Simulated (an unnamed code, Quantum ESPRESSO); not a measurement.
# Ballistic transmission: Ti chain with one S atom in line, part 2 of 4

Aim: the zero-bias transmission with pwcond for this junction: Ti chain with one S atom in line.

Quantum ESPRESSO 7.5; plane-wave DFT, PBEsol, GBRV ultrasoft pseudopotentials; cross-check by the unnamed code with PAW datasets.

So far. Step 2 (Ground state): The run needed 55 iterations to bring the estimated error under 1e-07 Ry; the largest force on any atom, held or free, is 4.44 eV/Å.

### Step 3. Transmission with pwcond.x

Level of this step: transmission by pwcond, lead and junction from one cell; plane-wave DFT, PBEsol, GBRV ultrasoft pseudopotentials (Quantum ESPRESSO).

prefixt takes both regions from one run: the lead from 0 to bdl, the scattering region from bdl to bds (units of alat). ikind = 1 puts the same lead on both sides. The program's T_tot counts both spins in a run without spin; the tables below give T per spin.

Contents of cond.in:

```
&inputcond
  outdir = './out'
  prefixt = 'scf'
  tran_file = 'cond.dat'
  bdl = 0.6133333333
  bds = 4.5350400000
  ikind = 1
  ewind = 4.0
  epsproj = 1e-05
  nz1 = 7
  energy0 = 2.0
  denergy = -0.1
/
1
  0.00000000 0.00000000 1.00000000
41
```

Run with:

```sh
$ OMP_NUM_THREADS=1 mpirun -n 4 pwcond.x -in cond.in > cond.out
```

What it wrote:

```text
[banner, memory and clock lines left out]
Program PWCOND v.7.5 starts

          URL

     ./out/scf.save/

     IMPORTANT: XC functional enforced from input :
     Exchange-correlation= PBESOL
                           (   1   4  10   8   0   0   0)
     Any further DFT definition will be discarded
     Please, verify this is what you really want

     Check: negative core charge=   -0.000006

     negative rho (up, down):  1.272E-02 0.000E+00
     Reading collected, re-writing distributed wavefunctions

===== INPUT FILE containing all the regions =====

     GEOMETRY:

     lattice parameter (alat)  =      14.1729  a.u.
     the volume                =   12911.0485 (a.u.)^3
     the cross section         =     200.8724 (a.u.)^2
     l of the unit cell        =       4.5350 (alat)
     number of atoms/cell      =           15
     number of atomic types    =            2

     crystal axes: (cart. coord. in units of alat)
               a(1) = (  1.0000  0.0000  0.0000 )
               a(2) = (  0.0000  1.0000  0.0000 )
               a(3) = (  0.0000  0.0000  4.5350 )

   Cartesian axes

     site n.     atom                  positions (alat units)
          1        Ti     tau(  1)=(  0.5000  0.5000  4.5350  )
          2        Ti     tau(  2)=(  0.5000  0.5000  0.3067  )
          3        Ti     tau(  3)=(  0.5000  0.5000  0.6133  )
          4        Ti     tau(  4)=(  0.5000  0.5000  0.9200  )
          5        Ti     tau(  5)=(  0.5000  0.5000  1.2267  )
          6        Ti     tau(  6)=(  0.5000  0.5000  1.5333  )
          7        Ti     tau(  7)=(  0.5000  0.5000  1.8400  )
          8        S      tau(  8)=(  0.5000  0.5000  2.1142  )
          9        Ti     tau(  9)=(  0.5000  0.5000  2.3884  )
         10        Ti     tau( 10)=(  0.5000  0.5000  2.6950  )
         11        Ti     tau( 11)=(  0.5000  0.5000  3.0017  )
         12        Ti     tau( 12)=(  0.5000  0.5000  3.3084  )
         13        Ti     tau( 13)=(  0.5000  0.5000  3.6150  )
         14        Ti     tau( 14)=(  0.5000  0.5000  3.9217  )
         15        Ti     tau( 15)=(  0.5000  0.5000  4.2284  )

     nr1s                      =           54
     nr2s                      =           54
     nr3s                      =          240
     nr1sx                     =           54
     nr2sx                     =           54
     nr3sx                     =          240
     nr1                       =           60
     nr2                       =           60
     nr3                       =          270
     nr1x                      =           60
     nr2x                      =           60
     nr3x                      =          270

 _______________________________
  Radii of nonlocal spheres:

     type       ibeta     ang. mom.          radius (alat units)
       Ti         1         0                    0.1291
       Ti         2         0                    0.1291
       Ti         3         1                    0.1291
       Ti         4         1                    0.1291
       Ti         5         2                    0.1291
       Ti         6         2                    0.1291
       S          1         0                    0.1064
       S          2         0                    0.1064
       S          3         1                    0.1064
       S          4         1                    0.1064
       S          5         2                    0.1064
       S          6         2                    0.1064
----- General information -----

--- T calc. with identical leads (ikind=1) ---

     nrx                       =           54
     nry                       =           54
     nz1                       =            7

     energy0               =         2.0E+00
     denergy               =        -1.0E-01
     nenergy               =         41
     ecut2d                =         3.4E+01
     ewind                 =         4.0E+00
     epsproj               =         1.0E-05

     number of k_|| points=    1
                       cryst. coord.
        k(    1) = (   0.0000000   0.0000000), wk =   1.0000000
----- Information about left/right lead -----

     nocros                   =           18
     noins                    =           18
     norb                     =           54
     norbf                    =          252
     nrz                      =           32

      iorb      type   ibeta   ang. mom.   m       position (alat)
        1        1       1        0        1   taunew(   1)=(  0.5000  0.5000  0.0000)
        2        1       2        0        1   taunew(   2)=(  0.5000  0.5000  0.0000)
        3        1       3        1        1   taunew(   3)=(  0.5000  0.5000  0.0000)
        4        1       3        1        2   taunew(   4)=(  0.5000  0.5000  0.0000)
        5        1       3        1        3   taunew(   5)=(  0.5000  0.5000  0.0000)
        6        1       4        1        1   taunew(   6)=(  0.5000  0.5000  0.0000)
        7        1       4        1        2   taunew(   7)=(  0.5000  0.5000  0.0000)
        8        1       4        1        3   taunew(   8)=(  0.5000  0.5000  0.0000)
        9        1       5        2        1   taunew(   9)=(  0.5000  0.5000  0.0000)
       10        1       5        2        2   taunew(  10)=(  0.5000  0.5000  0.0000)
       11        1       5        2        3   taunew(  11)=(  0.5000  0.5000  0.0000)
       12        1       5        2        4   taunew(  12)=(  0.5000  0.5000  0.0000)
       13        1       5        2        5   taunew(  13)=(  0.5000  0.5000  0.0000)
       14        1       6        2        1   taunew(  14)=(  0.5000  0.5000  0.0000)
       15        1       6        2        2   taunew(  15)=(  0.5000  0.5000  0.0000)
       16        1       6        2        3   taunew(  16)=(  0.5000  0.5000  0.0000)
       17        1       6        2        4   taunew(  17)=(  0.5000  0.5000  0.0000)
       18        1       6        2        5   taunew(  18)=(  0.5000  0.5000  0.0000)
       19        1       1        0        1   taunew(  19)=(  0.5000  0.5000  0.3067)
       20        1       2        0        1   taunew(  20)=(  0.5000  0.5000  0.3067)
       21        1       3        1        1   taunew(  21)=(  0.5000  0.5000  0.3067)
       22        1       3        1        2   taunew(  22)=(  0.5000  0.5000  0.3067)
       23        1       3        1        3   taunew(  23)=(  0.5000  0.5000  0.3067)
       24        1       4        1        1   taunew(  24)=(  0.5000  0.5000  0.3067)
       25        1       4        1        2   taunew(  25)=(  0.5000  0.5000  0.3067)
       26        1       4        1        3   taunew(  26)=(  0.5000  0.5000  0.3067)
[...]
229        1       5        2        5   taunew( 229)=(  0.5000  0.5000  3.6150)
      230        1       6        2        1   taunew( 230)=(  0.5000  0.5000  3.6150)
      231        1       6        2        2   taunew( 231)=(  0.5000  0.5000  3.6150)
      232        1       6        2        3   taunew( 232)=(  0.5000  0.5000  3.6150)
      233        1       6        2        4   taunew( 233)=(  0.5000  0.5000  3.6150)
      234        1       6        2        5   taunew( 234)=(  0.5000  0.5000  3.6150)
      235        1       1        0        1   taunew( 235)=(  0.5000  0.5000  3.9217)
      236        1       2        0        1   taunew( 236)=(  0.5000  0.5000  3.9217)
      237        1       3        1        1   taunew( 237)=(  0.5000  0.5000  3.9217)
      238        1       3        1        2   taunew( 238)=(  0.5000  0.5000  3.9217)
      239        1       3        1        3   taunew( 239)=(  0.5000  0.5000  3.9217)
      240        1       4        1        1   taunew( 240)=(  0.5000  0.5000  3.9217)
      241        1       4        1        2   taunew( 241)=(  0.5000  0.5000  3.9217)
      242        1       4        1        3   taunew( 242)=(  0.5000  0.5000  3.9217)
      243        1       5        2        1   taunew( 243)=(  0.5000  0.5000  3.9217)
      244        1       5        2        2   taunew( 244)=(  0.5000  0.5000  3.9217)
      245        1       5        2        3   taunew( 245)=(  0.5000  0.5000  3.9217)
      246        1       5        2        4   taunew( 246)=(  0.5000  0.5000  3.9217)
      247        1       5        2        5   taunew( 247)=(  0.5000  0.5000  3.9217)
      248        1       6        2        1   taunew( 248)=(  0.5000  0.5000  3.9217)
      249        1       6        2        2   taunew( 249)=(  0.5000  0.5000  3.9217)
      250        1       6        2        3   taunew( 250)=(  0.5000  0.5000  3.9217)
      251        1       6        2        4   taunew( 251)=(  0.5000  0.5000  3.9217)
      252        1       6        2        5   taunew( 252)=(  0.5000  0.5000  3.9217)
 ngper, shell number =          545          70
 ngper, n2d =          545         171
---  E-Ef =    2.0000000  k =    0.0000000   0.0000000
---  ie =          1  ik =          1
 Nchannels of the left tip =            2
 Right moving states:
   k1(2pi/a)   k2(2pi/a)   E-Ef (eV)
  -0.1971686  -0.0000039   2.0000000
  -0.4369699   0.0000356   2.0000000
 Left moving states:
   k1(2pi/a)   k2(2pi/a)   E-Ef (eV)
   0.1971686  -0.0000039   2.0000000
   0.4369702   0.0000356   2.0000000

 to transmit
 Band j to band i transmissions and reflections:
    j         i     |T_ij|^2    |R_ij|^2

    1 -->     1     0.04409     0.37336
    1 -->     2     0.17134     0.41121
   Total T_j, R_j =    0.21543  0.78457

    2 -->     1     0.16920     0.41123
    2 -->     2     0.24174     0.17783
   Total T_j, R_j =    0.41094  0.58906

E-Ef(ev), T(x2 spins) =    2.0000000   1.2527337
---  E-Ef =    1.9000000  k =    0.0000000   0.0000000
---  ie =          2  ik =          1
 Nchannels of the left tip =            2
 Right moving states:
   k1(2pi/a)   k2(2pi/a)   E-Ef (eV)
  -0.2110570  -0.0000035   1.9000000
  -0.4471583   0.0000351   1.9000000
 Left moving states:
   k1(2pi/a)   k2(2pi/a)   E-Ef (eV)
   0.2110570  -0.0000035   1.9000000
   0.4471586   0.0000351   1.9000000

 to transmit
 Band j to band i transmissions and reflections:
    j         i     |T_ij|^2    |R_ij|^2

    1 -->     1     0.04238     0.36168
    1 -->     2     0.18067     0.41526
   Total T_j, R_j =    0.22305  0.77695

    2 -->     1     0.17934     0.41528
    2 -->     2     0.24368     0.16170
   Total T_j, R_j =    0.42302  0.57698

E-Ef(ev), T(x2 spins) =    1.9000000   1.2921469
---  E-Ef =    1.8000000  k =    0.0000000   0.0000000
---  ie =          3  ik =          1
 Nchannels of the left tip =            2
 Right moving states:
   k1(2pi/a)   k2(2pi/a)   E-Ef (eV)
  -0.2246737  -0.0000031   1.8000000
  -0.4573611   0.0000347   1.8000000
 Left moving states:
   k1(2pi/a)   k2(2pi/a)   E-Ef (eV)
   0.2246737  -0.0000031   1.8000000
   0.4573614   0.0000347   1.8000000

 to transmit
 Band j to band i transmissions and reflections:
    j         i     |T_ij|^2    |R_ij|^2

    1 -->     1     0.04033     0.35273
    1 -->     2     0.18945     0.41748
   Total T_j, R_j =    0.22978  0.77022

    2 -->     1     0.18999     0.41750
    2 -->     2     0.24739     0.14511
   Total T_j, R_j =    0.43738  0.56262

E-Ef(ev), T(x2 spins) =    1.8000000   1.3343348
[... further energies and points left out ...]
---  E-Ef =   -1.8000000  k =    0.0000000   0.0000000
---  ie =         39  ik =          1
 Nchannels of the left tip =            1
 Right moving states:
   k1(2pi/a)   k2(2pi/a)   E-Ef (eV)
   0.2608824   0.0000238  -1.8000000
 Left moving states:
   k1(2pi/a)   k2(2pi/a)   E-Ef (eV)
  -0.2608824   0.0000238  -1.8000000

 to transmit
 Band j to band i transmissions and reflections:
    j         i     |T_ij|^2    |R_ij|^2

    1 -->     1     0.12644     0.87356
   Total T_j, R_j =    0.12644  0.87356

E-Ef(ev), T(x2 spins) =   -1.8000000   0.2528838
---  E-Ef =   -1.9000000  k =    0.0000000   0.0000000
---  ie =         40  ik =          1
 Nchannels of the left tip =            1
 Right moving states:
   k1(2pi/a)   k2(2pi/a)   E-Ef (eV)
   0.2423314   0.0000246  -1.9000000
 Left moving states:
   k1(2pi/a)   k2(2pi/a)   E-Ef (eV)
  -0.2423313   0.0000246  -1.9000000

 to transmit
 Band j to band i transmissions and reflections:
    j         i     |T_ij|^2    |R_ij|^2

    1 -->     1     0.12092     0.87908
   Total T_j, R_j =    0.12092  0.87908

E-Ef(ev), T(x2 spins) =   -1.9000000   0.2418378
---  E-Ef =   -2.0000000  k =    0.0000000   0.0000000
---  ie =         41  ik =          1
 Nchannels of the left tip =            1
 Right moving states:
   k1(2pi/a)   k2(2pi/a)   E-Ef (eV)
   0.2228172   0.0000253  -2.0000000
 Left moving states:
   k1(2pi/a)   k2(2pi/a)   E-Ef (eV)
  -0.2228171   0.0000253  -2.0000000

 to transmit
 Band j to band i transmissions and reflections:
    j         i     |T_ij|^2    |R_ij|^2

    1 -->     1     0.11265     0.88735
   Total T_j, R_j =    0.11265  0.88735

E-Ef(ev), T(x2 spins) =   -2.0000000   0.2252992
   T_tot     2.00000      0.12527E+01
   T_tot     1.90000      0.12921E+01
   T_tot     1.80000      0.13343E+01
   T_tot     1.70000      0.13782E+01
   T_tot     1.60000      0.14222E+01
   T_tot     1.50000      0.14745E+01
   T_tot     1.40000      0.47378E-01
   T_tot     1.30000      0.14319E+01
   T_tot     1.20000      0.30023E+01
   T_tot     1.10000      0.37609E+01
   T_tot     1.00000      0.27737E+01
   T_tot     0.90000      0.30206E+01
   T_tot     0.80000      0.32257E+01
   T_tot     0.70000      0.33585E+01
   T_tot     0.60000      0.35149E+01
   T_tot     0.50000      0.37071E+01
   T_tot     0.40000      0.37956E+01
   T_tot     0.30000      0.40728E+01
   T_tot     0.20000      0.44887E+01
   T_tot     0.10000      0.45541E+01
   T_tot    -0.00000      0.47552E+01
   T_tot    -0.10000      0.44000E+01
   T_tot    -0.20000      0.42775E+01
   T_tot    -0.30000      0.40807E+01
   T_tot    -0.40000      0.38864E+01
   T_tot    -0.50000      0.37381E+01
   T_tot    -0.60000      0.36166E+01
   T_tot    -0.70000      0.34448E+01
   T_tot    -0.80000      0.31343E+01
   T_tot    -0.90000      0.26791E+01
   T_tot    -1.00000      0.21492E+01
   T_tot    -1.10000      0.15743E+01
   T_tot    -1.20000      0.10758E+01
   T_tot    -1.30000      0.45699E+00
   T_tot    -1.40000      0.23238E+00
   T_tot    -1.50000      0.24808E+00
   T_tot    -1.60000      0.25659E+00
   T_tot    -1.70000      0.25801E+00
   T_tot    -1.80000      0.25288E+00
   T_tot    -1.90000      0.24184E+00
   T_tot    -2.00000      0.22530E+00

Note: The following floating-point exceptions are signalling: IEEE_UNDERFLOW_FLAG
Note: The following floating-point exceptions are signalling: IEEE_UNDERFLOW_FLAG
Note: The following floating-point exceptions are signalling: IEEE_UNDERFLOW_FLAG
Note: The following floating-point exceptions are signalling: IEEE_UNDERFLOW_FLAG
```

Hardware: 4 MPI ranks of Arm Neoverse V2, shared host.

Numbers from this step:

| Item | Value |
| --- | --- |
| lead channels at the Fermi level, one spin | 6 |
| transmission at the Fermi level, one spin | 2.378 |
| conductance | 2.378 G₀ |

Per spin. The open channels by energy, zero at the Fermi level:

energy (eV), open channels and a bar from the least value:
```
    -2.00       1.00 
    -1.90       1.00 
    -1.70       1.00 
    -1.60       1.00 
    -1.40       1.00 
    -1.30       3.00 ############
    -1.20       3.00 ############
    -1.00       4.00 ##################
    -0.90       4.00 ##################
    -0.80       4.00 ##################
    -0.60       4.00 ##################
    -0.50       4.00 ##################
    -0.30       4.00 ##################
    -0.20       4.00 ##################
    -0.10       4.00 ##################
     0.00       6.00 ##############################
     0.10       6.00 ##############################
     0.20       6.00 ##############################
     0.30       6.00 ##############################
     0.50       6.00 ##############################
     0.60       6.00 ##############################
     0.80       6.00 ##############################
     0.90       6.00 ##############################
     1.00       6.00 ##############################
     1.20       4.00 ##################
     1.30       4.00 ##################
     1.40       3.00 ############
     1.60       2.00 ######
     1.70       2.00 ######
     1.90       2.00 ######
     2.00       2.00 ######
```

Per spin. Table of transmission by energy, zero at the Fermi level:

energy (eV), transmission and a bar:
```
    -2.00       0.11 #
    -1.90       0.12 #
    -1.80       0.13 #
    -1.70       0.13 #
    -1.60       0.13 #
    -1.50       0.12 #
    -1.40       0.12 #
    -1.20       0.54 #######
    -1.10       0.79 ##########
    -1.00       1.07 #############
    -0.90       1.34 #################
    -0.80       1.57 ####################
    -0.70       1.72 ######################
    -0.60       1.81 #######################
    -0.50       1.87 ########################
    -0.40       1.94 ########################
    -0.30       2.04 ##########################
    -0.20       2.14 ###########################
    -0.10       2.20 ############################
     0.00       2.38 ##############################
     0.10       2.28 #############################
     0.20       2.24 ############################
     0.30       2.04 ##########################
     0.40       1.90 ########################
     0.50       1.85 #######################
     0.60       1.76 ######################
     0.70       1.68 #####################
     0.80       1.61 ####################
     0.90       1.51 ###################
     1.00       1.39 #################
     1.10       1.88 ########################
     1.20       1.50 ###################
     1.40       0.02 
     1.50       0.74 #########
     1.60       0.71 #########
     1.70       0.69 ########
     1.80       0.67 ########
     1.90       0.65 ########
     2.00       0.63 ########
```

The run is unpolarised; a magnetic state was not tried, may lie lower and would change T.

At no point does T exceed the number of channels. That doesn't clear the run: at some energies its lead has fewer channels than the second code's.

[end of part 2 of 4]

[Logs are printed without paths, hosts, clocks, repeated set-up lines and the standing remarks that a program may print on its own settings, such as how far it seeks lower states.]

[Hosts, paths, dates, database ids (printed as entryN), source tags and the programs' standing remarks are cut or masked in the printed files.]

[Maps of the electrostatic potential energy from the unnamed code leave out the sawtooth potential of an applied field or a dipole correction, so their vacuum need not be flat; planar profiles and work functions include it.]
